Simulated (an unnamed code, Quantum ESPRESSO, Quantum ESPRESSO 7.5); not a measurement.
**honeycomb SnS, 2 layers, AB' stacking: response to a perpendicular field**

How does honeycomb SnS, 2 layers, AB' stacking respond to a gate-like field without added charge?

Main program and level: Quantum ESPRESSO 7.5; plane-wave DFT, PBE, GBRV ultrasoft pseudopotentials (geometry and cross-check by the unnamed code with PAW datasets; geometry under PBE-D3(BJ)).

## Step 1: Starting point

The cell holds 4 atoms: 2 S and 2 Sn. Its edges and angles: a = 3.750 Å, b = 3.750 Å, c = 23.220 Å, α = 90.0°, β = 90.0°, γ = 120.0°. It derives from SnS. Vacuum lies along c.

Structure file:

```cif
data_structure
_symmetry_space_group_name_H-M 'P 1'
_symmetry_Int_Tables_number 1
_cell_length_a 3.7500
_cell_length_b 3.7500
_cell_length_c 23.2200
_cell_angle_alpha 90.000
_cell_angle_beta 90.000
_cell_angle_gamma 120.000
_cell_volume 282.78
loop_
_atom_site_label
_atom_site_type_symbol
_atom_site_fract_x
_atom_site_fract_y
_atom_site_fract_z
_atom_site_occupancy
S1 S 0.66667 0.33333 0.36606 1
Sn2 Sn 0.33333 0.66667 0.42894 1
S3 S 0.66667 0.33333 0.57106 1
Sn4 Sn 0.00000 0.00000 0.63394 1
```

This sheet is a model structure: its symmetry is held, and its stability is not tested here.

## Step 2: Relaxation with the unnamed code

A relaxation in the unnamed code fixes the structure of this slab for the runs on it.

The input, input.yaml:

```yaml
crystal:
  lattice:
    - [3.75, 0.0, 0.0]
    - [-1.875, 3.2475952642, 0.0]
    - [0.0, 0.0, 23.22]
  atoms:
    - { symbol: S, position: [0.6666666667, 0.3333333333, 0.3660637382] }
    - { symbol: Sn, position: [0.3333333333, 0.6666666667, 0.4289405685] }
    - { symbol: S, position: [0.6666666667, 0.3333333333, 0.5710594315] }
    - { symbol: Sn, position: [0.0, 0.0, 0.6339362618] }
kpoints:
  mp_grid: { grid: [12, 12, 1] }
hamiltonian:
  xc: pbe
  dispersion: d3bj
scf:
  occupations: { method: fermi_dirac, width: 0.05 }
  convergence: { dr2_threshold: 1.0e-08 }
efield:
  axis: 3
  dipole_correction: true
  ramp_position: 0.97
  ramp_width: 0.04
relax:
  f_tol: 0.01
  cell: { fix: [c, alpha, beta] }
output:
  write_potential: true
  write_density: true
  volumetric_format: npy
```

Launch:

```
> dft run input.yaml --threads 4 --pin off --max-ram 8192MiB --backend cpu --events-out ev --progress --plain --runs-dir out
```

Numbers of over 12 decimals in the logs are rounded to 6 here.

Output:

```text
Warning: relax.cell: scf.convergence.dr2_threshold = 1e-8 eV is looser than the 4e-10 eV advised for a relaxation that steers and ends on the stress (1e-10 eV for each atom of the cell: 4). What an SCF threshold leaves in a stress goes as its square root, and in the free energy as the threshold itself, and one threshold admits the most on a small cell: [figures from the program's tests cut] Set scf.convergence.dr2_threshold to 4e-10 eV or tighter. The threshold is an SCF's pass mark: one that does not reach it within its budget of iterations ends unconverged, or closes short of it on a stop that the run arms, and scf.convergence.dr2_threshold's page says what that costs each kind of run
Engine: dft, aarch64-unknown-linux-gnu
Pseudopotentials: kind: paw
Pseudopotential: S, paw, valence charge 6, recommended cutoff 420 eV (normal), S.paw
Pseudopotential: Sn, paw, valence charge 14, recommended cutoff 420 eV (normal), Sn.paw
Functional definition: PBE
  parameter kappa = 0.804
  parameter beta = 0.066725
  exchange = pbe_x(kappa = kappa, mu = beta*pi^2/3)
  correlation = pbe_c(beta = beta)
Crystal: 4 atoms, lattice volume = 282.784 Å³
Basis set: ecut = 420 eV, 5549 PW (Γ), exchange–correlation on 54×54×320 points (8 copies of the dense FFT grid, shifted against one another)
Bands: 24, of which v1, the nominal top of the filled ones, is band 20 counted from 1 (19 counted from 0)
Symmetry: 6 space group operations
Space group: P3m1 (ITA 156), of the structure as read, at distance tolerance 6.6e-5 Å
k-points: 19 of 144 (time reversal used)
Non-local potential: S, projectors of the file, l = 0: 2, l = 1: 2, l = 2: 2
Non-local potential: Sn, projectors of the file, l = 0: 2, l = 1: 2, l = 2: 2, l = 3: 2
PAW form: soft (Blöchl's): semilocal exchange-correlation on the pseudo side does not see the compensation charge
PAW one-centre angular grid: S, 110 points (default); XC on 64 Gauss nodes
PAW one-centre angular grid: Sn, 590 points (default); XC on 64 Gauss nodes
Initial density: superposition of atomic densities (neutral atoms: chi_scale 0, normalization atom), corrected by the library's trained network
Initial wavefunctions: pseudopotential atomic-orbital guess
Functional: x = pbe(κ = 0.804, μ = 0.219515), c = pbe(β = 0.066725)
SCF iter   1: F=—  HF=-13854.786479 eV  |F-HF|=—  |Δ(HF+E_count)|=         —  Δρ=2.15e-3  dr2=6.56e-2  ethr=1.77e-3  p=0.129 e·Å  D=8.26e-2 V/Å  ΔV_dip=-1.92 eV  dr2_dipole=4.91e-4  V_vac-E_F(+/−)=3.61/5.53 eV  ⟨swp⟩=8.6  Hψ=2520  notcnv=0
efield: sawtooth ramp at fractional position 0.9700 (set: `efield.ramp_position`, or a place that a band, a saddle search or an elastic batch's reference lends), width 0.0400; the density the first Hamiltonian is built on has a dipole p = 0.129 e·Å; the dipole correction subtracts the counter field D = 8.26e-2 V/Å, which shifts the + side's vacuum level by -1.92 eV against the − side's; the planar-averaged density in the ramp window peaks in size at 8.0e-6 e/Å³
preconditioner: auto → Resta (q_TF=auto, 1.969 Å⁻¹)  ε∞=1.8  [insulator: Δε(μ)=1.272 eV  Ē_g=15.993 eV  σ=0.050 eV  W_gap=1.00  n_scr=32 (ndim 8)  ℏωp=14.0 eV  f_vac=0.570  D(μ)=0.00/eV (n_scr^D=0)  ε∞_Penn≈1.8  vacuum switching on, ρ_ref=1.9e-2 e/Å³]
SCF iter   2: F=—  HF=-13854.767794 eV  |F-HF|=—  |Δ(HF+E_count)|=   1.87e-2  Δρ=1.05e-3  dr2=9.70e-3  ethr=1.64e-4  p=0.140 e·Å  D=8.96e-2 V/Å  ΔV_dip=-2.08 eV  dr2_dipole=2.96e-4  V_vac-E_F(+/−)=3.75/5.83 eV  ⟨swp⟩=3.0  Hψ=868  notcnv=0
SCF iter   3: F=—  HF=-13854.768141 eV  |F-HF|=—  |Δ(HF+E_count)|=   3.47e-4  Δρ=7.22e-4  dr2=9.50e-3  ethr=2.42e-5  p=0.148 e·Å  D=9.50e-2 V/Å  ΔV_dip=-2.21 eV  dr2_dipole=7.62e-4  V_vac-E_F(+/−)=3.67/5.87 eV  ⟨swp⟩=2.2  Hψ=663  notcnv=0
SCF iter   4: F=—  HF=-13854.767093 eV  |F-HF|=—  |Δ(HF+E_count)|=   1.05e-3  Δρ=3.68e-4  dr2=6.42e-4  ethr=2.37e-5  p=0.141 e·Å  D=9.03e-2 V/Å  ΔV_dip=-2.10 eV  dr2_dipole=7.41e-5  V_vac-E_F(+/−)=3.78/5.88 eV  ⟨swp⟩=2.1  Hψ=553  notcnv=0
SCF iter   5: F=—  HF=-13854.767520 eV  |F-HF|=—  |Δ(HF+E_count)|=   4.27e-4  Δρ=2.24e-4  dr2=8.33e-4  ethr=1.60e-6  p=0.146 e·Å  D=9.31e-2 V/Å  ΔV_dip=-2.16 eV  dr2_dipole=2.62e-4  V_vac-E_F(+/−)=3.77/5.94 eV  ⟨swp⟩=3.1  Hψ=823  notcnv=0
SCF iter   6: F=—  HF=-13854.767459 eV  |F-HF|=—  |Δ(HF+E_count)|=   6.02e-5  Δρ=7.40e-5  dr2=1.14e-5  ethr=1.60e-6  p=0.142 e·Å  D=9.11e-2 V/Å  ΔV_dip=-2.11 eV  dr2_dipole=3.00e-10  V_vac-E_F(+/−)=3.80/5.91 eV  ⟨swp⟩=2.0  Hψ=536  notcnv=0
SCF iter   7: F=—  HF=-13854.767365 eV  |F-HF|=—  |Δ(HF+E_count)|=   9.45e-5  Δρ=1.92e-5  dr2=1.29e-6  ethr=2.86e-8  p=0.142 e·Å  D=9.10e-2 V/Å  ΔV_dip=-2.11 eV  dr2_dipole=2.91e-8  V_vac-E_F(+/−)=3.80/5.92 eV  ⟨swp⟩=2.0  Hψ=741  notcnv=0
SCF iter   8: F=—  HF=-13854.767380 eV  |F-HF|=—  |Δ(HF+E_count)|=   1.53e-5  Δρ=6.73e-6  dr2=1.25e-7  ethr=3.23e-9  p=0.142 e·Å  D=9.10e-2 V/Å  ΔV_dip=-2.11 eV  dr2_dipole=1.41e-10  V_vac-E_F(+/−)=3.81/5.92 eV  ⟨swp⟩=2.0  Hψ=741  notcnv=0
SCF iter   9: F=—  HF=-13854.767380 eV  |F-HF|=—  |Δ(HF+E_count)|=   1.22e-7  Δρ=2.14e-6  dr2=1.89e-8  ethr=3.13e-10  p=0.142 e·Å  D=9.10e-2 V/Å  ΔV_dip=-2.11 eV  dr2_dipole=3.78e-10  V_vac-E_F(+/−)=3.80/5.92 eV  ⟨swp⟩=2.0  Hψ=742  notcnv=0
SCF iter  10: F=-13854.767380 eV  HF=-13854.767380 eV  |F-HF|=1.18e-9  |Δ(HF+E_count)|=   3.95e-9  Δρ=6.91e-7  dr2=1.80e-9  ethr=2.50e-11  p=0.142 e·Å  D=9.10e-2 V/Å  ΔV_dip=-2.11 eV  dr2_dipole=6.52e-11  V_vac-E_F(+/−)=3.80/5.92 eV  ⟨swp⟩=8.9  Hψ=3096  notcnv=0
SCF 1 converged in 10 iterations: F = -13854.767380 eV  dr2 = 1.80e-9
  greatest PAW one-centre occupation: 0.992 electrons in one spin orbital (limit 2), on the Sn atom at site 1 (counted from 0), in its partial waves of l = 2
relax step   1: F+E_penalty+E_count = -13854.76738028 eV  Δ(F+E_penalty+E_count) = +0.000e0 eV  max|allowed force component| = 7.085e-2 eV/Å  Δτ_max = 0.0000 Å  P = -0.171 GPa  Ω = 282.784 Å³  fix = [c, alpha, beta]  reactions: c -0.157 GPa  (10 SCF iters, accepted)
Crystal: 4 atoms, lattice volume = 279.546 Å³
Basis set: ecut = 420 eV, 5477 PW (Γ), exchange–correlation on 54×54×320 points (8 copies of the dense FFT grid, shifted against one another)
Initial density: handed on by an earlier stage of this run
Initial wavefunctions: those handed on with the density
iter 1 solved again at ethr=1.98e-4 eV; its pass at ethr=3.10e-3 eV (dr2=7.92e-2 eV) is discarded
[...]
SCF iter   7: F=—  HF=-13854.779031 eV  |F-HF|=—  |Δ(HF+E_count)|=   1.72e-5  Δρ=7.83e-6  dr2=1.76e-7  ethr=4.93e-9  p=0.135 e·Å  D=8.68e-2 V/Å  ΔV_dip=-2.02 eV  dr2_dipole=5.17e-9  V_vac-E_F(+/−)=3.81/5.83 eV  ⟨swp⟩=2.5  Hψ=735  notcnv=0
SCF iter   8: F=-13854.779031 eV  HF=-13854.779031 eV  |F-HF|=4.41e-9  |Δ(HF+E_count)|=   9.23e-8  Δρ=1.66e-6  dr2=8.71e-9  ethr=2.50e-11  p=0.135 e·Å  D=8.68e-2 V/Å  ΔV_dip=-2.02 eV  dr2_dipole=2.44e-10  V_vac-E_F(+/−)=3.81/5.83 eV  ⟨swp⟩=8.3  Hψ=3532  notcnv=0
SCF 3 converged in 8 iterations: F = -13854.779031 eV  dr2 = 8.71e-9
relax step   3: F+E_penalty+E_count = -13854.77903090 eV  Δ(F+E_penalty+E_count) = -1.164e-3 eV  max|allowed force component| = 9.177e-2 eV/Å  Δτ_max = 0.0605 Å  P = +0.052 GPa  Ω = 280.388 Å³  energy of the carried Pulay correction = +1.688e-4 eV  fix = [c, alpha, beta]  reactions: c +0.075 GPa  (8 SCF iters, accepted)
[...]
relax step   4: F+E_penalty+E_count = -13854.77958613 eV  Δ(F+E_penalty+E_count) = -5.552e-4 eV  max|allowed force component| = 9.793e-3 eV/Å  Δτ_max = 0.0161 Å  P = +0.007 GPa  Ω = 280.215 Å³  energy of the carried Pulay correction = +1.811e-4 eV  fix = [c, alpha, beta]  reactions: c +0.003 GPa  (7 SCF iters, accepted)
Basis set: ecut = 420 eV, 5477 PW (Γ), exchange–correlation on 50×50×320 points (8 copies of the dense FFT grid, shifted against one another)
Initial wavefunctions: pseudopotential atomic-orbital guess (no wavefunctions were taken with the density)
iter 1 solved again at ethr=1.05e-6 eV; its pass at ethr=3.10e-3 eV (dr2=4.21e-4 eV) is discarded
SCF iter   1: F=—  HF=-13854.779452 eV  |F-HF|=—  |Δ(HF+E_count)|=         —  Δρ=5.33e-6  dr2=1.86e-8  ethr=1.05e-6  p=0.136 e·Å  D=8.77e-2 V/Å  ΔV_dip=-2.04 eV  dr2_dipole=2.54e-12  V_vac-E_F(+/−)=3.81/5.85 eV  ⟨swp⟩=4.0  Hψ=4090  notcnv=0
efield: sawtooth ramp at fractional position 0.9700 (set: `efield.ramp_position`, or a place that a band, a saddle search or an elastic batch's reference lends), width 0.0400; the density the first Hamiltonian is built on has a dipole p = 0.136 e·Å; the dipole correction subtracts the counter field D = 8.77e-2 V/Å, which shifts the + side's vacuum level by -2.04 eV against the − side's; the planar-averaged density in the ramp window peaks in size at 7.7e-8 e/Å³
eigensolver tolerance schedule: the retry pair's looser diagonalisation over-reported the residual by 22681.80 of it (diagonalisation noise at an unbounded share of the residual, at the tolerance the schedule requests for it); recorded, not acted on — ethr = c·dr2/N_el stays at c = 1.0e-1
preconditioner: auto → Resta (q_TF=auto, 1.972 Å⁻¹)  ε∞=1.8  [insulator: Δε(μ)=0.765 eV  Ē_g=15.959 eV  σ=0.050 eV  W_gap=1.00  n_scr=32 (ndim 8)  ℏωp=14.0 eV  f_vac=0.582  D(μ)=0.00/eV (n_scr^D=0)  ε∞_Penn≈1.8  vacuum switching on, ρ_ref=1.8e-2 e/Å³]
SCF iter   2: F=—  HF=-13854.779408 eV  |F-HF|=—  |Δ(HF+E_count)|=   4.42e-5  Δρ=2.63e-6  dr2=7.41e-9  ethr=2.50e-11  p=0.136 e·Å  D=8.77e-2 V/Å  ΔV_dip=-2.04 eV  dr2_dipole=4.38e-10  V_vac-E_F(+/−)=3.81/5.85 eV  ⟨swp⟩=10.2  Hψ=4386  notcnv=0
SCF iter   3: F=—  HF=-13854.779408 eV  |F-HF|=—  |Δ(HF+E_count)|=   1.05e-8  Δρ=1.28e-6  dr2=1.18e-8  ethr=1.85e-11  p=0.136 e·Å  D=8.77e-2 V/Å  ΔV_dip=-2.04 eV  dr2_dipole=3.51e-9  V_vac-E_F(+/−)=3.81/5.85 eV  ⟨swp⟩=2.0  Hψ=608  notcnv=0
SCF iter   4: F=-13854.779408 eV  HF=-13854.779408 eV  |F-HF|=4.12e-9  |Δ(HF+E_count)|=  9.37e-10  Δρ=5.45e-7  dr2=3.37e-9  ethr=1.85e-11  p=0.136 e·Å  D=8.77e-2 V/Å  ΔV_dip=-2.04 eV  dr2_dipole=1.59e-9  V_vac-E_F(+/−)=3.81/5.85 eV  ⟨swp⟩=7.1  Hψ=2876  notcnv=0
SCF 5 converged in 4 iterations: F = -13854.779408 eV  dr2 = 3.37e-9
relax step   5: F+E_penalty+E_count = -13854.77940809 eV  Δ(F+E_penalty+E_count) = +1.780e-4 eV  max|allowed force component| = 9.924e-3 eV/Å  Δτ_max = 0.0000 Å  P = +0.007 GPa  Ω = 280.215 Å³  fix = [c, alpha, beta]  reactions: c +0.003 GPa  stress off target by 9.32e-3 GPa on what of the cell is left free  SCF on the basis re-selected at this cell (its energy is not comparable with the rows above)  (4 SCF iters)
basis re-selected at this cell: Δ(F+E_penalty+E_count) = +1.780e-4 eV, ΔP = -0.000 GPa vs the last step (what re-selecting the basis moved, of the pressure what is left beyond the Pulay correction that the steps carried, after the strain that the cell walked since its last selection, with what the two solves' SCF thresholds leave and, on support functions, any second-order correction that the steps lacked; it is no measure of the basis error at this ecutwfc). The dense FFT grid was sized anew with the basis: this SCF ran on 25×25×160 points, the steps before it on 27×27×160, so part of this shift can come from that change (see relax.cell in the input reference). [rest of the remark cut]
SCF converged after 4 iterations
Free energy (F): -13854.779408 eV
Harris-Foulkes:  -13854.779408 eV  (|F-HF|=4.12e-9)
Internal energy: -13854.779356 eV  (E = F + TS)
E sigma→0 (E₀):  -13854.779382 eV
Entropy (-TS):   -0.000052 eV (-0.013 meV/atom)
Fermi energy:    -0.214638 eV
Dipole field:    D = 0.087767 V/Å  (p = 0.135913 e·Å, saw-weighted, corrected)
Work function:   Φ+ = 3.8080 eV   Φ− = 5.8459 eV
Levels:          The Fermi level and band energies are counted from a zero that moves with the ramp; work functions are not
--- Per-component energies (eV) ---
  E_band       = -552.290792
  E_kinetic    = 583.328803
  E_local      = -21733.012089  (includes V_loc(G=0)·N_el)
  E_nonlocal   = -7.413506
  E_hartree    = 10843.858435
  E_xc         = -958.611212
  E_vxc        = -365.397642  (∫ρ·V_xc dr)
  E_paw        = -9470.312599  (= ΣΔE_a)
  E_vpaw       = -715.681493  (= ΣTr[D̂ρ^β])
  E_aug_tail   = 0.000002  (compensation charges beyond the density's cutoff)
  E_efield     = 0.005964  (sawtooth field / dipole correction)
  E_vefield    = -1.833105  (∫n·V_field dr)
  E_ewald      = 6888.305319
  E_disp       = -0.928473  (pairwise vdW)
  E_smearing   = -0.000052  (= −TS)
  E_closure    = -0.000000  (closes the sum)
  Σ components = -13854.779408   (vs F -13854.779408, Δ=0.00e0)
--- Forces (eV/Å), atoms counted from 1 ---
  atom   1  S     -0.00000000     0.00000000    -0.00986561
  atom   2  Sn     0.00000000    -0.00000000     0.00992400
  atom   3  S     -0.00000000    -0.00000000     0.00271999
  atom   4  Sn     0.00000000     0.00000000    -0.00277923
  max |Σ_I F_I| component: 8.38e-7 eV/Å
--- Stress (GPa, compression-positive) ---
        0.009323      -0.000000      -0.000000
       -0.000000       0.009323       0.000000
       -0.000000       0.000000       0.002550
  P = ⅓ Tr σ = 0.0071 GPa (0.071 kbar)
--- Band table (eV; the first three rows and the last of 19) ---
  k-point 0: bands = [... 16 lower, -2.4695, -1.4972, -1.4972, -0.7994, 0.8648, 2.3894, 3.2980, 3.5133]
  k-point 1: bands = [... 16 lower, -2.4638, -1.9292, -1.5846, -0.6910, 1.1759, 2.5896, 3.2261, 3.4279]
  k-point 2: bands = [... 16 lower, -2.7784, -2.2867, -1.8070, -0.6432, 1.4785, 2.4408, 2.9444, 3.6577]
  k-point 18: bands = [... 16 lower, -4.1799, -2.9051, -2.4231, -1.5241, 0.5741, 1.3845, 1.9145, 3.7213]
--- Relaxed structure (4 steps of the walk, 4 accepted, 1 SCFs on fresh bases) ---
  F+E_penalty+E_count = -13854.77940809 eV   max|allowed force component| = 9.924e-3 eV/Å   (the final SCF, on the basis selected at the relaxed cell)
  cell:  # Å, volume = 280.2147 Å³
    - [3.732923, 0, 0]
    - [-1.866462, 3.232806, 0]
    - [0, 0, 23.22]
  atoms:
    - { symbol: S, position: [0.666667, 0.333333, 0.372253] }
    - { symbol: Sn, position: [0.333333, 0.666667, 0.435110] }
    - { symbol: S, position: [0.666667, 0.333333, 0.564579] }
    - { symbol: Sn, position: [-3.7048606390768997e-17, -1.8503717076008872e-17, 0.628057] }
```

Run time: 13 s. Hardware: 4 threads of Arm Neoverse V2, shared host; peak memory 0.57 GiB.

Relaxation path:

| step | energy less that of the first step (eV) | largest force component (eV/Å) | pressure (GPa) | volume (Å³) |
| --- | --- | --- | --- | --- |
| 1 | 0.0000 | 0.0709 | -0.17 | 282.78 |
| 2 | -0.0105 | 0.0923 | 0.00 | 279.55 |
| 3 | -0.0117 | 0.0918 | 0.05 | 280.39 |
| 4 | -0.0122 | 0.0098 | 0.01 | 280.21 |
| 5* | -0.0120 | 0.0099 | 0.01 | 280.21 |

Relaxation steps marked * repeat the geometry before them on a plane-wave basis chosen anew for their cell, so energy and pressure can jump there.

Forces are held to the 6 operations that the run works with; a distortion that breaks them can't arise in this run.

| cell as run | before | after | change |
| --- | --- | --- | --- |
| a (Å) | 3.750 | 3.733 | -0.5 % |
| b (Å) | 3.750 | 3.733 | -0.5 % |

The atoms that moved most (Å, along periodic axes as changes of fractional coordinates times the final cell, across vacuum about the mean position):

| atom | dx | dy | dz | length |
| --- | --- | --- | --- | --- |
| S3 | 0.000 | 0.000 | -0.150 | 0.150 |
| S1 | 0.000 | 0.000 | 0.144 | 0.144 |
| Sn2 | 0.000 | 0.000 | 0.143 | 0.143 |
| Sn4 | 0.000 | 0.000 | -0.137 | 0.137 |

Final coordinates:

```xyz
4
Lattice="3.7329 0.0000 0.0000 -1.8665 3.2328 0.0000 0.0000 0.0000 23.2200" Properties=species:S:1:pos:R:3
S     1.8665    1.0776    8.6437
Sn    0.0000    2.1552   10.1033
S     1.8665    1.0776   13.1095
Sn    0.0000    0.0000   14.5835
```

Read from the output:

```
free energy                                                      : -13854.7794 eV
Fermi energy                                                     : -0.2146 eV
gap by band count                                                : 0.7648 eV
symmetry operations                                              : 6
dipole along the normal                                          : 0.1359 e·Å
vacuum level at the upper face over a Fermi level inside the gap : 3.808 eV
vacuum level at the lower face over a Fermi level inside the gap : 5.846 eV
```

(Continued in part 2 of 6.)

[Logs are printed without paths, hosts, clocks, repeated set-up lines and the standing remarks that a program may print on its own settings, such as how far it seeks lower states.]

[Hosts, paths, dates, database ids (printed as entryN), source tags and the programs' standing remarks are cut or masked in the printed files.]

[Maps of the electrostatic potential energy from the unnamed code leave out the sawtooth potential of an applied field or a dipole correction, so their vacuum need not be flat; planar profiles and work functions include it.]
